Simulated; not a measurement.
# Simulated STM of Nb(100)-(3x1) missing row, part 2 of 4

Aim: Tersoff-Hamann images and vacuum spectra of Nb(100)-(3x1) missing row.

Plane-wave DFT, PBEsol, built-in PAW (the session's first sound run).

So far, work function, upper face (eV): step 2 (relaxation) 3.70.

### Step 3. Band densities for the images

This step: plane-wave DFT, PBEsol, built-in PAW; Tersoff-Hamann images.

In the Tersoff-Hamann model the current follows the density of the states between the Fermi level and the bias, at the tip's place. That density is a faint tail, so the mesh is dense, empty bands are added and converged tightly, and narrow windows give the spectrum.

Contents of input.yaml:

```yaml
crystal:
  lattice:
    - [9.9, 0.0, 0.0]
    - [0.0, 3.3, 0.0]
    - [0.0, 0.0, 23.6]
  atoms:
    - { symbol: Nb, position: [1.7e-09, 0.0, 0.3601694915] }
    - { symbol: Nb, position: [0.3333333317, 0.0, 0.3601694915] }
    - { symbol: Nb, position: [0.6666666667, 0.0, 0.3601694915] }
    - { symbol: Nb, position: [0.1666666667, 0.5, 0.4300847458] }
    - { symbol: Nb, position: [0.5000000017, 0.5, 0.4300847458] }
    - { symbol: Nb, position: [0.8333333317, 0.5, 0.4300847458] }
    - { symbol: Nb, position: [-0.0002063006, 0.0, 0.4957019997] }
    - { symbol: Nb, position: [0.333539634, 0.0, 0.4957019997] }
    - { symbol: Nb, position: [0.6666666667, 0.0, 0.499563671] }
    - { symbol: Nb, position: [0.1666666667, 0.5, 0.5642381964] }
    - { symbol: Nb, position: [0.4982540406, 0.5, 0.5694330787] }
    - { symbol: Nb, position: [0.8350792928, 0.5, 0.5694330787] }
    - { symbol: Nb, position: [0.0011722944, 0.0, 0.6242507302] }
    - { symbol: Nb, position: [0.3321610389, 0.0, 0.6242507302] }
kpoints:
  mp_grid: { grid: [6, 18, 1] }
hamiltonian:
  xc: pbesol
scf:
  occupations: { method: fermi_dirac, width: 0.05 }
  convergence: { dr2_threshold: 1.0e-09 }
  n_extra_bands: 28
efield:
  axis: 3
  dipole_correction: true
  ramp_position: 0.97
  ramp_width: 0.06
output:
  band_densities:
    - { e_range: [-0.1, 0] }
    - { e_range: [-0.5, 0] }
    - { e_range: [-1.0, 0] }
    - { e_range: [0, 0.1] }
    - { e_range: [0, 0.5] }
    - { e_range: [0, 1.0] }
    - { e_range: [-2.0, -1.8] }
    - { e_range: [-1.8, -1.6] }
    - { e_range: [-1.6, -1.4] }
    - { e_range: [-1.4, -1.2] }
    - { e_range: [-1.2, -1.0] }
    - { e_range: [-1.0, -0.8] }
    - { e_range: [-0.8, -0.6] }
    - { e_range: [-0.6, -0.4] }
    - { e_range: [-0.4, -0.2] }
    - { e_range: [-0.2, 0.0] }
    - { e_range: [0.0, 0.2] }
    - { e_range: [0.2, 0.4] }
    - { e_range: [0.4, 0.6] }
    - { e_range: [0.6, 0.8] }
    - { e_range: [0.8, 1.0] }
    - { e_range: [1.0, 1.2] }
    - { e_range: [1.2, 1.4] }
    - { e_range: [1.4, 1.6] }
    - { e_range: [1.6, 1.8] }
    - { e_range: [1.8, 2.0] }
  band_residual_tolerance: 0.0001
  dos: { projected: true, e_range: [-5, 4] }
  write_potential: true
  write_density: true
  volumetric_format: npy
```

Command:

```
> dft run input.yaml --threads 4 --pin off --max-ram 6144MiB --backend cpu --events-out ev --progress --plain --runs-dir out
```

Numbers of over 12 decimals in the logs are rounded to 6 here.

What it wrote:

```text
[...]
Crystal: 14 atoms, lattice volume = 771.012 Å³
Basis set: ecut = 420 eV, 15153 PW (Γ)
Bands: 119, of which v1, the nominal top of the filled ones, is band 91 counted from 1 (90 counted from 0)
Symmetry: 4 space group operations
[...]
k-points: 40 of 108
[...]
SCF iter   1: F=—  HF=-62925.046368 eV  |F-HF|=—  |Δ(HF+E_count)|=         —  Δρ=8.57e-3  dr2=8.53e0  ethr=1.77e-3  p=-0.003 e·Å  D=-7.16e-4 V/Å  ΔV_dip=0.02 eV  dr2_dipole=1.86e0  V_vac-E_F(+/−)=4.10/4.08 eV  ⟨swp⟩=9.5  Hψ=22499  notcnv=0  defer=180
[...]
SCF iter  12: F=-62924.766259 eV  HF=-62924.766259 eV  |F-HF|=6.55e-11  |Δ(HF+E_count)|=   3.14e-9  Δρ=9.83e-8  dr2=1.49e-10  ethr=1.00e-12  p=0.015 e·Å  D=3.62e-3 V/Å  ΔV_dip=-0.09 eV  dr2_dipole=8.42e-12  V_vac-E_F(+/−)=3.71/3.79 eV  ⟨swp⟩=21.2  Hψ=19074  notcnv=0
SCF 1 converged in 12 iterations: F = -62924.766259 eV  dr2 = 1.49e-10
[...]
NSCF: frozen V_eff on 28 k-points
efield: sawtooth ramp at fractional position 0.9700 (kept from the solve that this one continues, or follows in the run), width 0.0600; the density the first Hamiltonian is built on has a dipole p = 0.015 e·Å; the dipole correction subtracts the counter field D = 3.62e-3 V/Å, which shifts the + side's vacuum level by -0.09 eV against the − side's; the planar-averaged density in the ramp window peaks in size at 5.7e-7 e/Å³
[...]
SCF converged after 12 iterations
Free energy (F): -62924.766259 eV
[...]
Internal energy: -62924.619613 eV  (E = F + TS)
E sigma→0 (E₀):  -62924.692936 eV
Entropy (-TS):   -0.146646 eV (-10.475 meV/atom)
Fermi energy:    3.429735 eV
Dipole field:    D = 0.003622 V/Å  (p = 0.015432 e·Å, saw-weighted, corrected)
Work function:   Φ+ = 3.7062 eV   Φ− = 3.7916 eV
[...]
--- Band table (eV; the first three rows and the last of 40) ---
  k-point 0: bands = [... 87 lower, 3.2640, 3.4371, 3.5175, 3.5365, 3.5977, 3.6295, 3.8619, 3.8916, ... 24 higher]
  k-point 1: bands = [... 87 lower, 3.3145, 3.4047, 3.4701, 3.5191, 3.5853, 3.5972, 3.6390, 3.8575, ... 24 higher]
  k-point 2: bands = [... 87 lower, 3.2163, 3.2667, 3.3917, 3.4456, 3.4888, 3.5436, 3.5986, 3.7927, ... 24 higher]
  k-point 39: bands = [... 87 lower, 3.3121, 3.4522, 3.4548, 3.6158, 3.6177, 3.6742, 3.9156, 3.9457, ... 24 higher]
--- Band densities, each state counted as filled ---
  window                                       electrons  max residual (eV)  cut levels
  e_range: [-0.1, 0]                            1.703704             3.6e-6           0
  e_range: [-0.5, 0]                            9.203704             3.6e-6           0
  e_range: [-1, 0]                             18.944444             3.6e-6           0
  e_range: [0, 0.1]                             1.759259             1.5e-5           0
  e_range: [0, 0.5]                            10.222222             4.2e-5           0
  e_range: [0, 1]                              18.111111             4.2e-5           0
  e_range: [-2, -1.8]                           3.185185             2.7e-6           0
  e_range: [-1.8, -1.6]                         4.629630             2.6e-6           0
  e_range: [-1.6, -1.4]                         4.555556             2.6e-6           0
  e_range: [-1.4, -1.2]                         4.222222             2.7e-6           0
  e_range: [-1.2, -1]                           4.203704             2.7e-6           0
  e_range: [-1, -0.8]                           3.740741             2.7e-6           0
  e_range: [-0.8, -0.6]                         3.814815             2.6e-6           0
  e_range: [-0.6, -0.4]                         4.111111             1.9e-6           0
  e_range: [-0.4, -0.2]                         3.888889             2.4e-6           0
  e_range: [-0.2, 0]                            3.388889             3.6e-6           0
  e_range: [0, 0.2]                             3.944444             2.2e-5           0
  e_range: [0.2, 0.4]                           4.111111             3.0e-5           0
  e_range: [0.4, 0.6]                           3.925926             4.2e-5           0
  e_range: [0.6, 0.8]                           3.518519             3.4e-5           0
  e_range: [0.8, 1]                             2.611111             3.3e-5           0
  e_range: [1, 1.2]                             2.314815             3.5e-5           0
  e_range: [1.2, 1.4]                           2.648148             3.4e-5           0
  e_range: [1.4, 1.6]                           3.129630             3.5e-5           0
  e_range: [1.6, 1.8]                           3.333333             3.4e-5           0
  e_range: [1.8, 2]                             3.388889             3.3e-5           0
```

It took 2 min on 4 threads of Intel Xeon 6975P-C (Granite Rapids), shared host; peak memory 4.6 GiB.

This step gave:

- energy at zero smearing: -62924.6929 eV
- work function, upper face: 3.706 eV
- work function, lower face: 3.792 eV
- dipole along the normal: 0.01543 e·Å
- decay constant at -0.1 V: 0.9905 Å⁻¹
- decay constant at -0.5 V: 1.029 Å⁻¹
- decay constant at -1 V: 1.050 Å⁻¹
- decay constant at +0.1 V: 0.9526 Å⁻¹
- decay constant at +0.5 V: 0.9567 Å⁻¹
- decay constant at +1 V: 0.8904 Å⁻¹
- step between the vacuum levels: -0.08547 eV

Tip height over the top atom over a1 and a2. Constant current at the density 2.259e-04 e/Å^3, sample bias +0.5 V.

Ten even steps from '_' (2.37 Å) to '@' (3.72 Å):
```
@@@@@@@@@@@@@@@@@@@@%%%%**++--..__..--++**%%%%@@
@@@@@@@@@@@@@@@@@@@@%%%%**++--..__..--++**%%%%@@
@@@@@@@@@@@@@@@@@@@@%%%%**++--..__..--++**%%%%@@
@@@@@@@@@@@@@@@@@@@@%%%%**++--..__..--++**%%%%@@
@@@@@@@@@@@@@@@@@@@@@@%%**++--..__..--++**%%@@@@
@@@@@@@@@@@@@@@@@@@@@@%%**++--..__..--++**%%@@@@
@@@@@@@@@@@@@@@@@@@@@@%%**++--..__..--++**%%@@@@
@@@@@@@@@@@@@@@@@@@@@@%%##++--..__..--++##%%@@@@
@@@@@@@@@@@@@@@@@@@@@@%%##++--..__..--++##%%@@@@
@@@@@@@@@@@@@@@@@@@@@@%%##++--..__..--++##%%@@@@
@@@@@@@@@@@@@@@@@@@@@@%%##++--..__..--++##%%@@@@
@@@@@@@@@@@@@@@@@@@@@@%%##++--..__..--++##%%@@@@
@@@@@@@@@@@@@@@@@@@@@@%%##++--..__..--++##%%@@@@
@@@@@@@@@@@@@@@@@@@@@@%%##++--..__..--++##%%@@@@
@@@@@@@@@@@@@@@@@@@@@@%%##++--..__..--++##%%@@@@
@@@@@@@@@@@@@@@@@@@@@@%%##++--..__..--++##%%@@@@
@@@@@@@@@@@@@@@@@@@@@@%%**++--..__..--++**%%@@@@
@@@@@@@@@@@@@@@@@@@@@@%%**++--..__..--++**%%@@@@
@@@@@@@@@@@@@@@@@@@@@@%%**++--..__..--++**%%@@@@
@@@@@@@@@@@@@@@@@@@@%%%%**++--..__..--++**%%%%@@
@@@@@@@@@@@@@@@@@@@@%%%%**++--..__..--++**%%%%@@
@@@@@@@@@@@@@@@@@@@@%%%%**++--..__..--++**%%%%@@
@@@@@@@@@@@@@@@@@@@@%%%%**++--..__..--++**%%%%@@
@@@@@@@@@@@@@@@@@@@@%%%%**++--..__..--++**%%%%@@
```
Columns: a1 from 0 to 0.958; rows upwards: a2 from 0 to 0.958.

Tip height over the top atom over a1 and a2. Constant current at the density 7.088e-04 e/Å^3, sample bias +1 V.

Ten even steps from '0' (2.17 Å) to '9' (3.83 Å):
```
999999999887542000245788
999999999887542000245788
999999999887642101246788
999999999887642101246788
999999999887642101246788
999999999887642101246788
999999999887642101246788
999999999887643101346788
999999999887643101346788
999999999887643101346788
999999999887643101346788
999999999887643101346788
999999999887643101346788
999999999887643101346788
999999999887643101346788
999999999887643101346788
999999999887642101246788
999999999887642101246788
999999999887642101246788
999999999887642101246788
999999999887642101246788
999999999887542000245788
999999999887542000245788
999999999887542000245788
```
Columns: a1 from 0 to 0.958; rows upwards: a2 from 0 to 0.958.

Tip height over the top atom over a1 and a2. Constant current at the density 4.978e-05 e/Å^3, sample bias -0.1 V.

Ten even steps from '0' (2.58 Å) to '9' (3.71 Å):
```
999999999987642000246789
999999999987642000246789
999999999987642000246789
999999999987642000246789
999999999987642101246789
999999999987642101246789
999999999987642101246789
999999999987643101346789
999999999988643101346889
999999999988653101356889
999999999998653101356899
999999999998653101356899
999999999998653101356899
999999999988653101356889
999999999988643101346889
999999999987643101346789
999999999987642101246789
999999999987642101246789
999999999987642101246789
999999999987642000246789
999999999987642000246789
999999999987642000246789
999999999987642000246789
999999999987642000246789
```
Columns: a1 from 0 to 0.958; rows upwards: a2 from 0 to 0.958.

Tip height over the top atom over a1 and a2. Constant current at the density 2.020e-04 e/Å^3, sample bias -1 V.

Ten even steps from '0' (2.80 Å) to '9' (3.69 Å):
```
999999999987542000245789
999999999987642000246789
999999999987642000246789
999999999987642000246789
999999999987642000246789
999999999987642000246789
999999999987642000246789
999999999987642000246789
999999999987642101246789
999999999987642101246789
999999999987642101246789
999999999987642101246789
999999999987642101246789
999999999987642101246789
999999999987642101246789
999999999987642000246789
999999999987642000246789
999999999987642000246789
999999999987642000246789
999999999987642000246789
999999999987642000246789
999999999987642000246789
999999999987542000245789
999999999987542000245789
```
Columns: a1 from 0 to 0.958; rows upwards: a2 from 0 to 0.958.

Density over a1 and a2. Constant height 3.5 Å over the top atom, sample bias -1 V.

Values in units of 1e-4 e/Å³, 12 rows by 16 columns, each cell a mean:
```
2.8 2.8 2.6 2.6 2.8 2.8 2.6 2.0 1.3 0.9 0.6 0.6 0.9 1.3 2.0 2.6
2.9 2.8 2.7 2.7 2.8 2.9 2.6 2.1 1.3 0.9 0.6 0.6 0.9 1.3 2.1 2.6
2.9 2.9 2.7 2.7 2.9 2.9 2.6 2.1 1.4 0.9 0.6 0.6 0.9 1.4 2.1 2.6
3.0 2.9 2.7 2.7 2.9 3.0 2.7 2.1 1.4 0.9 0.6 0.6 0.9 1.4 2.1 2.7
3.0 2.9 2.8 2.8 2.9 3.0 2.7 2.2 1.4 0.9 0.6 0.6 0.9 1.4 2.2 2.7
3.0 2.9 2.8 2.8 2.9 3.0 2.7 2.2 1.4 0.9 0.6 0.6 0.9 1.4 2.2 2.7
3.0 2.9 2.8 2.8 2.9 3.0 2.7 2.2 1.4 0.9 0.6 0.6 0.9 1.4 2.2 2.7
3.0 2.9 2.8 2.8 2.9 3.0 2.7 2.1 1.4 0.9 0.6 0.6 0.9 1.4 2.1 2.7
2.9 2.9 2.7 2.7 2.9 2.9 2.7 2.1 1.4 0.9 0.6 0.6 0.9 1.4 2.1 2.7
2.9 2.8 2.7 2.7 2.8 2.9 2.6 2.1 1.3 0.9 0.6 0.6 0.9 1.3 2.1 2.6
2.9 2.8 2.6 2.6 2.8 2.9 2.6 2.1 1.3 0.9 0.6 0.6 0.9 1.3 2.1 2.6
2.8 2.8 2.6 2.6 2.8 2.8 2.6 2.0 1.3 0.9 0.6 0.6 0.9 1.3 2.0 2.6
```
Columns: a1 from 0 to 0.958; rows upwards: a2 from 0 to 0.958.

The local density of states 4 A over the top atom by energy, zero at the Fermi level; values in e/(Å³ eV):

| energy (eV) | mean over the cell | over Nb (atom 13) |
| --- | --- | --- |
| -1.90 | 8.9e-6 | 1.2e-5 |
| -1.70 | 5.6e-6 | 6.8e-6 |
| -1.50 | 6.3e-6 | 5.3e-6 |
| -1.30 | 1.2e-5 | 9.4e-6 |
| -1.10 | 1.7e-5 | 1.7e-5 |
| -0.90 | 2.8e-5 | 3.6e-5 |
| -0.70 | 3.5e-5 | 4.8e-5 |
| -0.50 | 5.5e-5 | 7.2e-5 |
| -0.30 | 1.0e-4 | 1.4e-4 |
| -0.10 | 1.4e-4 | 1.9e-4 |
| -0.05 | 1.9e-4 | 2.6e-4 |
| 0.05 | 1.7e-4 | 2.4e-4 |
| 0.10 | 1.2e-4 | 1.7e-4 |
| 0.30 | 1.3e-4 | 1.8e-4 |
| 0.50 | 4.2e-4 | 6.1e-4 |
| 0.70 | 4.4e-4 | 6.5e-4 |
| 0.90 | 3.7e-4 | 5.0e-4 |
| 1.10 | 2.2e-4 | 3.0e-4 |
| 1.30 | 3.9e-4 | 6.0e-4 |
| 1.50 | 3.8e-4 | 5.7e-4 |
| 1.70 | 6.8e-4 | 0.00115 |
| 1.90 | 7.1e-4 | 0.00121 |

States from -0.1 to 0 eV. The planar mean of the window's density by height over the top atom:

| height over the top atom (Å) | planar mean of the window's density (e/Å³) |
| --- | --- |
| 1.50 | 0.00176 |
| 1.75 | 0.00121 |
| 2.00 | 8.0e-4 |
| 2.25 | 5.2e-4 |
| 2.50 | 3.3e-4 |
| 2.75 | 2.1e-4 |
| 3.00 | 1.3e-4 |
| 3.25 | 8.1e-5 |
| 3.50 | 5.0e-5 |
| 3.75 | 3.1e-5 |
| 4.00 | 1.9e-5 |
| 4.25 | 1.1e-5 |
| 4.50 | 6.8e-6 |
| 4.75 | 4.1e-6 |
| 5.00 | 2.5e-6 |
| 5.25 | 1.5e-6 |
| 5.50 | 8.9e-7 |
| 5.75 | 5.3e-7 |
| 6.00 | 3.2e-7 |
| 6.25 | 1.9e-7 |
| 6.50 | 1.1e-7 |
| 6.75 | 6.7e-8 |
| 7.00 | 4.0e-8 |

Projected DOS per atom over height of the atomic layer and energy from the Fermi level. Layers: Nb3 Nb3 Nb3 Nb3 Nb2 from below.

Values in states/eV, 22 rows by 5 columns, each cell a mean:
```
0.88 1.19 1.27 1.17 0.96
1.93 1.16 1.01 1.09 1.47
1.50 0.72 0.84 0.74 1.53
1.45 0.57 0.84 0.68 1.68
1.20 0.55 0.51 0.73 1.21
2.15 0.74 0.74 0.97 1.52
2.84 0.94 0.81 1.06 1.58
1.90 0.79 0.77 1.06 1.74
1.79 1.01 1.14 1.32 1.95
1.68 1.02 1.08 1.28 1.65
1.76 1.22 1.22 1.46 1.61
1.48 1.47 1.58 1.74 1.55
1.45 1.73 1.38 1.51 1.31
1.13 1.44 1.19 1.38 1.33
1.17 1.28 1.24 1.14 1.23
1.32 1.52 1.34 1.24 1.16
0.70 1.33 1.49 1.14 0.68
0.50 1.03 1.18 0.89 0.50
0.26 0.38 0.39 0.38 0.27
0.11 0.17 0.17 0.14 0.09
0.05 0.12 0.13 0.08 0.03
0.05 0.10 0.11 0.07 0.03
```
Columns: height of the atomic layer (Å) from 8.5 to 14.7 (not evenly spaced); rows upwards: energy from the Fermi level (eV) from -4.97 to 2.52.

Band density in the ca plane at fractional y = 0.000, with atoms of Nb within 0.2 Å of it.

Values in units of 1e-2 Å⁻³, 13 rows by 16 columns, each cell a mean:
```
0.0 0.0 0.1 0.3 1.5 1.7 0.4 0.5 0.7 0.3 0.8 2.0 0.7 0.1 0.0 0.0
0.0 0.0 0.0 0.2 0.3 0.2 0.2 0.3 0.2 0.2 0.3 0.4 0.2 0.1 0.0 0.0
0.0 0.0 0.0 0.2 0.3 0.3 0.3 0.3 0.3 0.4 0.3 0.2 0.1 0.0 0.0 0.0
0.0 0.0 0.1 0.4 1.6 1.5 0.5 0.5 1.0 0.5 0.3 0.1 0.0 0.0 0.0 0.0
0.0 0.0 0.1 0.5 2.1 2.1 0.6 0.6 1.4 0.5 0.3 0.1 0.0 0.0 0.0 0.0
0.0 0.0 0.0 0.3 0.6 0.6 0.3 0.3 0.4 0.5 0.3 0.1 0.1 0.0 0.0 0.0
0.0 0.0 0.0 0.1 0.2 0.2 0.2 0.3 0.2 0.3 0.3 0.3 0.2 0.0 0.0 0.0
0.0 0.0 0.0 0.2 0.8 0.9 0.3 0.4 0.4 0.2 0.5 1.1 0.5 0.1 0.0 0.0
0.0 0.0 0.1 0.4 2.1 2.2 0.4 0.7 0.9 0.4 1.6 2.4 0.7 0.1 0.0 0.0
0.0 0.0 0.1 0.4 1.1 0.9 0.3 0.5 0.6 0.4 1.1 0.9 0.3 0.1 0.0 0.0
0.0 0.0 0.1 0.3 0.5 0.3 0.2 0.3 0.2 0.2 0.2 0.2 0.2 0.1 0.0 0.0
0.0 0.0 0.1 0.3 0.7 0.5 0.2 0.3 0.3 0.3 0.5 0.5 0.2 0.1 0.0 0.0
0.0 0.0 0.1 0.5 1.9 1.9 0.4 0.8 1.0 0.4 1.8 1.8 0.5 0.1 0.0 0.0
```
Columns run along c (16.0 Å, from fractional 0.16 to 0.84 of the cell), rows up along a (9.9 Å). Atoms in or near the plane, at fractional coordinates: Nb at (0.36, 0.00), Nb at (0.36, 0.33), Nb at (0.36, 0.67), Nb at (0.50, 0.00), Nb at (0.50, 0.33), Nb at (0.50, 0.67), Nb at (0.62, 0.00), Nb at (0.62, 0.33).

Band density in the ca plane at fractional y = 0.000, with atoms of Nb within 0.2 Å of it.

Values in Å⁻³, 13 rows by 16 columns, each cell a mean:
```
0.00 0.00 0.00 0.02 0.08 0.08 0.03 0.03 0.05 0.02 0.06 0.10 0.03 0.00 0.00 0.00
0.00 0.00 0.00 0.01 0.02 0.02 0.02 0.02 0.01 0.02 0.04 0.03 0.01 0.00 0.00 0.00
0.00 0.00 0.00 0.01 0.01 0.02 0.01 0.02 0.02 0.02 0.02 0.01 0.00 0.00 0.00 0.00
0.00 0.00 0.00 0.02 0.07 0.07 0.03 0.04 0.06 0.03 0.01 0.01 0.00 0.00 0.00 0.00
0.00 0.00 0.00 0.02 0.10 0.10 0.03 0.04 0.08 0.02 0.01 0.01 0.00 0.00 0.00 0.00
0.00 0.00 0.00 0.01 0.03 0.03 0.02 0.03 0.03 0.03 0.02 0.01 0.00 0.00 0.00 0.00
0.00 0.00 0.00 0.01 0.01 0.01 0.01 0.02 0.01 0.02 0.03 0.02 0.01 0.00 0.00 0.00
0.00 0.00 0.00 0.01 0.05 0.05 0.02 0.03 0.03 0.02 0.05 0.06 0.02 0.00 0.00 0.00
0.00 0.00 0.00 0.02 0.10 0.10 0.03 0.04 0.06 0.02 0.08 0.12 0.03 0.00 0.00 0.00
0.00 0.00 0.00 0.01 0.05 0.05 0.02 0.03 0.04 0.02 0.05 0.07 0.02 0.00 0.00 0.00
0.00 0.00 0.00 0.01 0.02 0.02 0.01 0.02 0.02 0.02 0.02 0.02 0.01 0.00 0.00 0.00
0.00 0.00 0.00 0.01 0.03 0.03 0.02 0.02 0.02 0.02 0.03 0.04 0.01 0.00 0.00 0.00
0.00 0.00 0.00 0.02 0.10 0.09 0.03 0.04 0.06 0.02 0.08 0.11 0.02 0.00 0.00 0.00
```
Columns run along c (16.0 Å, from fractional 0.16 to 0.84 of the cell), rows up along a (9.9 Å). Atoms in or near the plane, at fractional coordinates: Nb at (0.36, 0.00), Nb at (0.36, 0.33), Nb at (0.36, 0.67), Nb at (0.50, 0.00), Nb at (0.50, 0.33), Nb at (0.50, 0.67), Nb at (0.62, 0.00), Nb at (0.62, 0.33).

Band density in the ca plane at fractional y = 0.000, with atoms of Nb within 0.2 Å of it.

Ten steps, logarithmic in the rise over the least value, from '0' (0.00 Å⁻³) to '9' (0.27 Å⁻³), each cell a mean:
```
00000012356899998765788875667899986421000000
00000012346788887666777765567888865321000000
00000012345566666566665555567876554321000000
00000012334555555556665445566765443210000000
00000012334556655556665555566655432110000000
00000012345677776656676666665544321100000000
00000012346899987666788886655443221100000000
00000012357999998655689975555443211000000000
00000012356899998655688986655443221000000000
00000012345788877666787776655543321100000000
00000012345566666556665566665554322100000000
00000012234555555556665455566665432210000000
00000012344556555556665445567776543211000000
00000012345677776666666655567887654321000000
00000012356899987666788875567999975421000000
00000012357999998765688865678999986421000000
00000012356899998765788876678999975321000000
00000012346788887666777776678889864321000000
00000012345566666666665666666667654321000000
00000012234556655556665555555555543221000000
00000012334556665566665566555555543221000000
00000012345677776666666666667778754321000000
00000012346899987666788876678999965321000000
00000012357999998765688865678999975421000000
```
Columns run along c (16.0 Å, from fractional 0.16 to 0.84 of the cell), rows up along a (9.9 Å). Atoms in or near the plane, at fractional coordinates: Nb at (0.36, 0.00), Nb at (0.36, 0.33), Nb at (0.36, 0.67), Nb at (0.50, 0.00), Nb at (0.50, 0.33), Nb at (0.50, 0.67), Nb at (0.62, 0.00), Nb at (0.62, 0.33).

By hand: a state at energy E under a flat barrier decays with κ = 0.512 √(barrier in eV) Å⁻¹. For the window at +0.1 V the mean barrier is 3.71 − (+0.05) = 3.66 eV, so κ = 0.98 Å⁻¹ for states at the zone centre; the fit gives 0.95 Å⁻¹. It is smaller, as where the barrier has not reached its full height so near the surface.

Over the biases and setpoints the corrugation runs from 0.89 to 1.7 Å.

[end of part 2 of 4]

[Logs are printed without paths, hosts, clocks, repeated set-up lines and the standing remarks that a program may print on its own settings, such as how far it seeks lower states.]

[Hosts, paths, dates, database ids (printed as entryN), source tags and the programs' standing remarks are cut or masked in the printed files.]
